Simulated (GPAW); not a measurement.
Records of electronic-structure calculations.

### 1T-HfTe2 monolayer: work function by functional and basis

The cell holds 3 atoms: 2 Te and 1 Hf. Its edges and angles: a = 3.976 Å, b = 3.976 Å, c = 21.537 Å, α = 90.0°, β = 90.0°, γ = 120.0°. Vacuum lies along c.

```xyz
3
Lattice="3.9765 0.0000 0.0000 -1.9882 3.4437 0.0000 0.0000 0.0000 21.5368" Properties=species:S:1:pos:R:3
Te    1.9882    1.1479    9.0000
Hf    0.0000    0.0000   10.7684
Te    0.0000    2.2958   12.5368
```

| Item | Value |
| --- | --- |
| method | GPAW, PAW setups; slab in vacuum (and 2 further levels or steps) |
| program | GPAW 26.7.0 |
| settings of one run | mode pw, cutoff 400 eV, PBE, k mesh (9, 9), fermi-dirac smearing, smearing width 0.05 eV, nbands 160, dipole on, probe 6.8 Å, vac 9 Å |
| cost | 10 runs, 11 min in all on 1 thread of Arm Neoverse V2, shared host (the runs of this entry) |
| notes | The layer’s cell and atoms come from the relaxation; spin-orbit coupling and temperature are left out. |
| work function, upper and lower face | 4.778 and 4.769 eV |
| dipole along the normal | -0.0013 e Å, near the numerical noise |

With plane waves and PBE the work function is 4.78 eV on the upper face and 4.77 eV on the lower. Over the sound runs of the table the upper face's work function spans 4.665 (RPBE) to 5.068 eV (LDA).

[Logs are printed without paths, hosts, clocks, repeated set-up lines and the standing remarks that a program may print on its own settings, such as how far it seeks lower states.]

[Hosts, paths, dates, database ids (printed as entryN), source tags and the programs' standing remarks are cut or masked in the printed files.]
